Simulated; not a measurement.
# The honeycomb ZnO bilayer (AB) under a gate, part 2 of 4

Aim: charge, voltage and capacitance of the honeycomb ZnO bilayer (AB) in a field-effect set-up.

Plane-wave DFT, PBE-D3(BJ), built-in PAW.

So far. Step 2 (Relaxation): The lattice constant a goes from 3.290 to 3.289 Å.

## 3. Gated layer, added electrons 0, start network

The slab is cut off from its images along the normal. A charged sheet stands for each gate, the layer takes the opposite charge, and a barrier ahead of the sheet keeps electrons from leaking to it. The uncharged case sets the zero; a dense mesh is needed because few carriers fill a small part of the zone.

The cell differs from the one that the last finished run ended in (c 36.800 → 35.588 Å).

File input.yaml:

```yaml
crystal:
  lattice:
    - [3.2891748326, 0.0, 0.0]
    - [-1.6445874163, 2.8485089625, 0.0]
    - [0.0, 0.0, 35.5883802729]
  atoms:
    - { symbol: O, position: [0.6666666667, 0.3333333333, 0.4622295219] }
    - { symbol: Zn, position: [0.3333333333, 0.6666666667, 0.463419883] }
    - { symbol: O, position: [0.0, 0.0, 0.5377704781] }
    - { symbol: Zn, position: [0.6666666667, 0.3333333333, 0.5357455239] }
  periodic: [true, true, false]
  symmetry: { detect: true }
kpoints:
  mp_grid: { grid: [84, 84, 1] }
  band_path:
    path: [[0, 0, 0], [0.5, 0, 0], [0.33333333, 0.33333333, 0], [0, 0, 0]]
    npoints: 16
hamiltonian:
  xc: pbe
  dispersion: d3bj
scf:
  occupations: { method: fermi_dirac, width: 0.02585 }
  convergence: { dr2_threshold: 1.0e-10 }
output:
  forces: true
  eigenvalues: true
  dos: { projected: true, e_range: [-3, 3], de: 0.01 }
  write_potential: true
  write_density: true
  volumetric_format: npy
  elf: true
external_charges:
  - { charge: 0, barrier: 10, axis: 3, height: 22.638, sigma: 0.25 }
```

Launch:

```
> dft run input.yaml --threads 8 --pin off --max-ram 16384MiB --backend cpu --events-out ev --progress --plain --runs-dir out
```

Numbers of over 12 decimals in the logs are rounded to 6 here.

Log:

```text
[...]
Crystal: 4 atoms, lattice volume = 333.436 Å³
Basis set: ecut = 420 eV, 6635 PW (Γ), exchange–correlation on 48×48×480 points (8 copies of the dense FFT grid, shifted against one another)
Bands: 22, of which v1, the nominal top of the filled ones, is band 18 counted from 1 (17 counted from 0)
Symmetry: 6 space group operations
[...]
k-points: 631 of 7056 (time reversal used)
[...]
SCF iter   1: F=—  HF=-7773.437313 eV  |F-HF|=—  |Δ(HF+E_count)|=         —  Δρ=1.96e-3  dr2=1.17e-2  ethr=1.77e-3  ⟨swp⟩=14.7  Hψ=126877  notcnv=0
[...]
SCF iter  11: F=-7773.438279 eV  HF=-7773.438279 eV  |F-HF|=9.91e-11  |Δ(HF+E_count)|=  1.41e-10  Δρ=5.98e-8  dr2=1.53e-11  ethr=1.00e-12  ⟨swp⟩=10.2  Hψ=105909  notcnv=0
SCF 1 converged in 11 iterations: F = -7773.438279 eV  dr2 = 1.53e-11
[...]
NSCF: frozen V_eff on 49 k-points
[...]
SCF converged after 11 iterations
Free energy (F): -7773.438279 eV
[...]
Internal energy: -7773.438279 eV  (E = F + TS)
E sigma→0 (E₀):  -7773.438279 eV
Fermi energy:    -4.576037 eV
[...]
--- Forces (eV/Å), atoms and charges each counted from 1 ---
  atom   1  O      0.00000000     0.00000000     0.00241335
  atom   2  Zn     0.00000000    -0.00000000     0.00282522
  atom   3  O     -0.00000000     0.00000000    -0.00193488
  atom   4  Zn     0.00000000    -0.00000000    -0.00700153
  external charge   1     0.00000000     0.00000000     0.00369971
  max |Σ_I F_I| component, the external charges' with the atoms': 1.87e-6 eV/Å
--- Band table (eV; the first three rows and the last of 631) ---
  k-point 0: bands = [... 14 lower, -5.7260, -5.7260, -5.1076, -5.1076, -4.0917, -2.2560, -0.5635, -0.0371]
  k-point 1: bands = [... 14 lower, -5.7339, -5.7284, -5.1175, -5.1100, -4.0794, -2.2506, -0.5608, -0.0346]
  k-point 2: bands = [... 14 lower, -5.7575, -5.7359, -5.1459, -5.1173, -4.0438, -2.2346, -0.5526, -0.0272]
  k-point 630: bands = [... 14 lower, -8.7735, -8.5750, -6.4705, -5.8293, 0.8562, 1.5982, 2.2615, 2.4379]
```

Wall time 1.7 min (8 threads of Arm Neoverse V1, shared host); peak memory 3.5 GiB; 14 min of CPU time.

The column dr2 measures how far the density is from self-consistency, as an energy; F and HF (Harris–Foulkes) agree once it is small.

This step gave:

| Quantity | Value |
| --- | --- |
| gap on the k-mesh | 1.016 eV |
| gap along the path | 1.016 eV |
| smallest direct gap along the path | 1.016 eV |
| gap, the smaller of path and mesh | 1.016 eV |
| potential beyond the upper barrier and gate, less the barrier, from the Fermi level | 4.940 eV |

Running mean over a fixed 2.5 Å (it still follows the layers) of the planar mean; beyond a gate it holds the 10 eV model barrier. The electron's electrostatic potential energy less the Fermi level by z:

```csv
z (Å),electron's electrostatic potential energy less the Fermi level (eV)
4,4.21
5,4.21
6,4.21
7,4.21
8,4.21
9,4.21
10,4.21
11,4.21
12,4.21
13,4.21
14,4.08
15,1.37
16,-3.99
17,-4.33
18,-3.65
19,-3.91
20,-1.82
21,4.19
22,7.38
23,11.4
24,14.7
25,14.9
26,14.9
27,14.9
28,14.9
29,14.9
30,14.9
31,14.9
32,14.9
```

The density of states has structure finer than the step of the table below, so its rows give means over 0.2 eV, whole bins alone (the curve runs from -3 to 2.47 eV). Peaks (eV: height): -2.56: 5.69, -2.44: 6.36, -2.34: 10.8, -2.11: 6.42, -1.71: 7.20, -1.39: 9.37.

The density of states by energy, zero at the Fermi level of the run, which the smearing sets inside the gap; means over each step:

| energy (eV) | density of states (states/eV a cell) |
| --- | --- |
| -2.8 | 1.93 |
| -2.6 | 2.73 |
| -2.4 | 5.57 |
| -2.2 | 4.44 |
| -2.0 | 4.27 |
| -1.8 | 2.25 |
| -1.6 | 4.14 |
| -1.4 | 6.05 |
| -1.2 | 2.05 |
| -1.0 | 0.678 |
| -0.8 | 0.613 |
| -0.6 | 0.456 |
| -0.4 | 0 |
| -0.2 | 0 |
| 0.0 | 0 |
| 0.2 | 0 |
| 0.4 | 0.00689 |
| 0.6 | 0.0984 |
| 0.8 | 0.123 |
| 1.0 | 0.147 |
| 1.2 | 0.170 |
| 1.4 | 0.192 |
| 1.6 | 0.213 |
| 1.8 | 0.234 |
| 2.0 | 0.255 |
| 2.2 | 0.275 |

Projected DOS per atom over height of the atomic layer and energy from the Fermi level. Layers: ZnO ZnO from below.

Values in states/eV, 22 rows by 2 columns, each cell a mean:
```
0.12 0.08
0.09 0.04
0.08 0.04
0.07 0.04
0.06 0.03
0.05 0.03
0.04 0.02
0.03 0.02
0.00 0.00
0.00 0.00
0.00 0.00
0.00 0.00
0.00 0.24
0.01 0.31
0.13 0.35
0.55 2.32
0.71 1.28
0.74 0.47
1.33 0.97
1.13 1.32
0.61 0.59
0.69 0.30
```
Columns: height of the atomic layer (Å) from 16.5 to 19.1; rows upwards: energy from the Fermi level (eV) from -2.98 to 2.47.

The electronic bands at the labelled points (eV, zero at the Fermi level of the run, which the smearing sets inside the gap):

| point | band 15 | band 16 | band 17 | band 18 | band 19 | band 20 | band 21 | band 22 |
| --- | --- | --- | --- | --- | --- | --- | --- | --- |
| Γ | -1.15 | -1.15 | -0.53 | -0.53 | 0.48 | 2.32 | 4.01 | 4.54 |
| halfway | -2.40 | -2.04 | -1.71 | -1.40 | 2.64 | 3.72 | 4.97 | 5.54 |
| M | -3.01 | -2.34 | -2.11 | -1.39 | 4.44 | 4.99 | 6.02 | 6.83 |
| halfway | -3.71 | -3.05 | -2.00 | -1.32 | 4.94 | 5.55 | 6.42 | 6.88 |
| K | -4.20 | -4.00 | -1.89 | -1.25 | 5.43 | 6.17 | 6.84 | 7.01 |
| halfway | -2.60 | -2.38 | -1.87 | -1.62 | 3.16 | 4.11 | 5.18 | 5.89 |
| Γ | -1.15 | -1.15 | -0.53 | -0.53 | 0.48 | 2.32 | 4.01 | 4.54 |

ELF in the ca plane at fractional y = 0.333, with atoms of O and Zn within 0.2 Å of it. It is the smooth field of the valence electrons, not physical close to the nuclei.

Ten even steps from '0' (0.00) to '9' (0.81), each cell a mean:
```
00000000000000000013577641011111100000000000
00000000000000000136999983111001110000000000
00000000000000000147985993110001210000000000
00000000000000000137997983110001210000000000
00000000000000000024799862111111110000000000
00000000000000000012344321012222100000000000
00000000000000000001111110024554210000000000
00000000000000000001111110025664210000000000
00000000000000000001122210023333210000000000
```
Columns run along c (16.0 Å, from fractional 0.24 to 0.69 of the cell), rows up along a (3.3 Å). Atoms in or near the plane, at fractional coordinates: O at (0.46, 0.67), Zn at (0.54, 0.67).

Electrostatic potential energy in the ca plane at fractional y = 0.333, with atoms of O and Zn within 0.2 Å of it. With pseudopotentials it is smooth inside the atoms' cores, unlike the true potential.

Values in eV, 5 rows by 16 columns, each cell a mean:
```
  0   0   0   0   0   0   0  -6 -13  -3 -24 -13  -1   0   7  10
  0   0   0   0   0   0   0 -18 -30  -6 -36 -24  -1   0   7  10
  0   0   0   0   0   0   0  -7 -14  -3 -25 -13  -1   0   7  10
  0   0   0   0   0   0  -1  -5  -8  -2  -3  -2   0   0   7  10
  0   0   0   0   0   0  -1  -5  -7  -2  -3  -1   0   0   7  10
```
Columns run along c (16.0 Å, from fractional 0.24 to 0.69 of the cell; values clipped at the 3rd and 97th percentile), rows up along a (3.3 Å). Atoms in or near the plane, at fractional coordinates: O at (0.46, 0.67), Zn at (0.54, 0.67).

Valence density in the ca plane at fractional y = 0.333, with atoms of O and Zn within 0.2 Å of it. It is the smooth field of the valence electrons, not physical close to the nuclei.

Ten steps, logarithmic in the rise over the least value, from '0' (0 e/Å³) to '9' (29 e/Å³), each cell a mean:
```
00000000000000000000122210012221000000000000
00000000000000000001245421024652000000000000
00000000000000000001366531127983100000000000
00000000000000000001356521126873100000000000
00000000000000000000134310013431000000000000
00000000000000000000112110001111000000000000
00000000000000000000011100001111000000000000
00000000000000000000011100001111000000000000
00000000000000000000011100001111000000000000
```
Columns run along c (16.0 Å, from fractional 0.24 to 0.69 of the cell), rows up along a (3.3 Å). Atoms in or near the plane, at fractional coordinates: O at (0.46, 0.67), Zn at (0.54, 0.67).

The gap, the smaller of path and mesh, is 1.016 eV.

## 4. Gated layer, added electrons 1×10¹³ per cm², start atoms

input.yaml, the sections that differ from step 3:

```yaml
total_charge: -0.009369
kpoints:
  mp_grid: { grid: [84, 84, 1] }
output:
  forces: true
  eigenvalues: true
  write_potential: true
  write_density: true
  volumetric_format: npy
external_charges:
  - { charge: 0, barrier: 10, axis: 3, height: 22.638, sigma: 0.25 }
  - { charge: 0.009369, axis: 3, height: 24.138, sigma: 0.5 }
# crystal, hamiltonian, scf: as in step 3
```

Log:

```text
[...]
Crystal: 4 atoms, lattice volume = 333.436 Å³
Basis set: ecut = 420 eV, 6635 PW (Γ), exchange–correlation on 48×48×480 points (8 copies of the dense FFT grid, shifted against one another)
Bands: 23, of which v1, the nominal top of the filled ones, is band 18 counted from 1 (17 counted from 0)
Symmetry: 6 space group operations
[...]
k-points: 631 of 7056 (time reversal used)
[...]
SCF iter   1: F=—  HF=-7777.340002 eV  |F-HF|=—  |Δ(HF+E_count)|=         —  Δρ=5.98e-2  dr2=1.37e1  ethr=3.10e-3  ⟨swp⟩=15.4  Hψ=126487  notcnv=0
[...]
SCF iter  15: F=-7773.476407 eV  HF=-7773.476407 eV  |F-HF|=6.73e-11  |Δ(HF+E_count)|=  2.57e-10  Δρ=6.67e-8  dr2=1.11e-11  ethr=1.00e-12  ⟨swp⟩=9.3  Hψ=105667  notcnv=0
SCF 1 converged in 15 iterations: F = -7773.476407 eV  dr2 = 1.11e-11
[...]
SCF converged after 15 iterations
an eigenvalue changed by more than its tolerance at an iteration that met the thresholds in force, so the SCF went on 2 times, its first undamped step at iteration 14: the last check found none over its tolerance
Free energy (F): -7773.476407 eV
[...]
Internal energy: -7773.476203 eV  (E = F + TS)
E sigma→0 (E₀):  -7773.476305 eV
Entropy (-TS):   -0.000204 eV (-0.051 meV/atom)
Fermi energy:    -3.647322 eV
[...]
--- Forces (eV/Å), atoms and charges each counted from 1 ---
  atom   1  O      0.00000000     0.00000000     0.02478765
  atom   2  Zn    -0.00000000    -0.00000000    -0.01786846
  atom   3  O      0.00000000     0.00000000     0.04714926
  atom   4  Zn     0.00000000    -0.00000000    -0.05747567
  external charge   1     0.00000000     0.00000000     0.00425390
  external charge   2     0.00000000     0.00000000    -0.00084708
  max |Σ_I F_I| component, the external charges' with the atoms': 3.98e-7 eV/Å
--- Band table (eV; the first three rows and the last of 631) ---
  k-point 0: bands = [... 14 lower, -5.3495, -5.3495, -4.7936, -4.7936, -3.7507, -1.9367, -0.1955, 0.3470, ... 1 higher]
  k-point 1: bands = [... 14 lower, -5.3576, -5.3520, -4.8034, -4.7960, -3.7383, -1.9313, -0.1929, 0.3494, ... 1 higher]
  k-point 2: bands = [... 14 lower, -5.3814, -5.3595, -4.8318, -4.8032, -3.7025, -1.9155, -0.1849, 0.3568, ... 1 higher]
  k-point 630: bands = [... 14 lower, -8.4548, -8.2420, -6.1029, -5.5193, 1.2126, 1.9791, 2.5328, 2.7481, ... 1 higher]
```

Wall time 2.5 min (8 threads); peak memory 3.6 GiB.

This step gave:

| Property | Result |
| --- | --- |
| energy at zero smearing | -7773.4763 eV |
| potential beyond the upper barrier and gate, less the barrier, from the Fermi level | 3.616 eV |

Force by atom:

```
atom  x (eV/Å)  y (eV/Å)  z (eV/Å)    size
  O1    0.0000    0.0000    0.0248  0.0248
 Zn2    0.0000    0.0000   -0.0179  0.0179
  O3    0.0000    0.0000    0.0471  0.0471
 Zn4    0.0000    0.0000   -0.0575  0.0575
```

Against the uncharged case this takes +1.32 V.

## 5. Gated layer, added electrons 3×10¹³ per cm², start atoms

Edit input.yaml of step 4 so:

```diff
@@ -12,3 +12,3 @@
   symmetry: { detect: true }
-total_charge: -0.009369
+total_charge: -0.028108
 kpoints:
@@ -29,2 +29,2 @@
   - { charge: 0, barrier: 10, axis: 3, height: 22.638, sigma: 0.25 }
-  - { charge: 0.009369, axis: 3, height: 24.138, sigma: 0.5 }
+  - { charge: 0.028108, axis: 3, height: 24.138, sigma: 0.5 }
```

Log:

```text
[...]
Crystal: 4 atoms, lattice volume = 333.436 Å³
Basis set: ecut = 420 eV, 6635 PW (Γ), exchange–correlation on 48×48×480 points (8 copies of the dense FFT grid, shifted against one another)
Bands: 23, of which v1, the nominal top of the filled ones, is band 18 counted from 1 (17 counted from 0)
Symmetry: 6 space group operations
[...]
k-points: 631 of 7056 (time reversal used)
[...]
--- Band table (eV; the first three rows and the last of 631) ---
  k-point 0: bands = [... 14 lower, -4.6058, -4.6058, -4.1658, -4.1658, -3.0799, -1.3062, 0.5266, 1.0933, ... 1 higher]
  k-point 1: bands = [... 14 lower, -4.6139, -4.6083, -4.1757, -4.1682, -3.0674, -1.3009, 0.5291, 1.0956, ... 1 higher]
  k-point 2: bands = [... 14 lower, -4.6381, -4.6158, -4.2042, -4.1754, -3.0311, -1.2853, 0.5365, 1.1026, ... 1 higher]
  k-point 630: bands = [... 14 lower, -7.8189, -7.5749, -5.3748, -4.9007, 1.9184, 2.7306, 3.0384, 3.3987, ... 1 higher]
[key lines of the parts left out:]
SCF converged after 13 iterations
Free energy (F): -7773.530747 eV
Fermi energy:    -2.796999 eV
```

The job ended after 1.8 min (8 threads; peak memory 3.6 GiB; 14 min of CPU time).

Against the uncharged case this takes +2.95 V.

## 6. Gated layer, added electrons 6×10¹³ per cm², start atoms

Edit input.yaml of step 5 so:

```diff
@@ -12,3 +12,3 @@
   symmetry: { detect: true }
-total_charge: -0.028108
+total_charge: -0.056215
 kpoints:
@@ -29,2 +29,2 @@
   - { charge: 0, barrier: 10, axis: 3, height: 22.638, sigma: 0.25 }
-  - { charge: 0.028108, axis: 3, height: 24.138, sigma: 0.5 }
+  - { charge: 0.056215, axis: 3, height: 24.138, sigma: 0.5 }
```

Log:

```text
[...]
Crystal: 4 atoms, lattice volume = 333.436 Å³
Basis set: ecut = 420 eV, 6635 PW (Γ), exchange–correlation on 48×48×480 points (8 copies of the dense FFT grid, shifted against one another)
Bands: 23, of which v1, the nominal top of the filled ones, is band 18 counted from 1 (17 counted from 0)
Symmetry: 6 space group operations
[...]
k-points: 631 of 7056 (time reversal used)
[...]
--- Band table (eV; the first three rows and the last of 631) ---
  k-point 0: bands = [... 14 lower, -3.5228, -3.5228, -3.2298, -3.2298, -2.1087, -0.3898, 1.5393, 2.0841, ... 1 higher]
  k-point 1: bands = [... 14 lower, -3.5309, -3.5253, -3.2399, -3.2321, -2.0960, -0.3847, 1.5413, 2.0865, ... 1 higher]
  k-point 2: bands = [... 14 lower, -3.5553, -3.5330, -3.2689, -3.2392, -2.0591, -0.3695, 1.5476, 2.0937, ... 1 higher]
  k-point 630: bands = [... 14 lower, -6.8739, -6.5804, -4.3101, -3.9809, 2.9525, 3.7645, 3.8230, 4.3807, ... 1 higher]
[key lines of the parts left out:]
SCF converged after 13 iterations
Free energy (F): -7773.560339 eV
Fermi energy:    -1.603696 eV
```

It took 1.8 min on 8 threads; peak memory 3.6 GiB; 14 min of CPU time.

Against the uncharged case this takes +5.26 V.

## 7. Gated layer, added electrons 10×10¹³ per cm², start atoms

Edit input.yaml of step 6 so:

```diff
@@ -12,3 +12,3 @@
   symmetry: { detect: true }
-total_charge: -0.056215
+total_charge: -0.093692
 kpoints:
@@ -29,2 +29,2 @@
   - { charge: 0, barrier: 10, axis: 3, height: 22.638, sigma: 0.25 }
-  - { charge: 0.056215, axis: 3, height: 24.138, sigma: 0.5 }
+  - { charge: 0.093692, axis: 3, height: 24.138, sigma: 0.5 }
```

Log:

```text
[...]
Crystal: 4 atoms, lattice volume = 333.436 Å³
Basis set: ecut = 420 eV, 6635 PW (Γ), exchange–correlation on 48×48×480 points (8 copies of the dense FFT grid, shifted against one another)
Bands: 23, of which v1, the nominal top of the filled ones, is band 18 counted from 1 (17 counted from 0)
Symmetry: 6 space group operations
[...]
k-points: 631 of 7056 (time reversal used)
[...]
--- Band table (eV; the first three rows and the last of 631) ---
  k-point 0: bands = [... 14 lower, -2.1759, -2.1759, -2.0114, -2.0114, -0.9050, 0.7406, 2.5712, 3.1700, ... 1 higher]
  k-point 1: bands = [... 14 lower, -2.1837, -2.1785, -2.0222, -2.0136, -0.8920, 0.7454, 2.5734, 3.1734, ... 1 higher]
  k-point 2: bands = [... 14 lower, -2.2073, -2.1864, -2.0530, -2.0205, -0.8546, 0.7598, 2.5801, 3.1833, ... 1 higher]
  k-point 630: bands = [... 14 lower, -5.6511, -5.3024, -2.9761, -2.7880, 4.2566, 4.6934, 5.1796, 5.6431, ... 1 higher]
[key lines of the parts left out:]
SCF converged after 12 iterations
Free energy (F): -7773.509848 eV
Fermi energy:    -0.163138 eV
```

Wall time 1.7 min (8 threads); peak memory 3.6 GiB; 14 min of CPU time.

Running mean over a fixed 2.5 Å (it still follows the layers) of the planar mean; beyond a gate it holds the 10 eV model barrier. The electron's electrostatic potential energy less the Fermi level by z:

```
z (Å)  electron's electrostatic potential energy less the Fermi level (eV)
    4                                                                 3.46
    5                                                                 3.46
    6                                                                 3.46
    7                                                                 3.46
    8                                                                 3.46
    9                                                                 3.46
   10                                                                 3.46
   11                                                                 3.46
   12                                                                 3.46
   13                                                                 3.45
   14                                                                 3.32
   15                                                                0.577
   16                                                                -4.82
   17                                                                -5.25
   18                                                                -4.74
   19                                                                -5.21
   20                                                                -3.55
   21                                                                 1.46
   22                                                                 3.12
   23                                                                 5.42
   24                                                                 7.43
   25                                                                 7.00
   26                                                                 6.87
   27                                                                 6.87
   28                                                                 6.87
   29                                                                 6.87
   30                                                                 6.87
   31                                                                 6.87
   32                                                                 6.87
```

Against the uncharged case this takes +8.07 V.

(Continued in part 3 of 4.)

[Logs are printed without paths, hosts, clocks, repeated set-up lines and the standing remarks that a program may print on its own settings, such as how far it seeks lower states.]

[Hosts, paths, dates, database ids (printed as entryN), source tags and the programs' standing remarks are cut or masked in the printed files.]

[Maps of the electrostatic potential energy from the program leave out the sawtooth potential of an applied field or a dipole correction, so their vacuum need not be flat; planar profiles and work functions include it.]
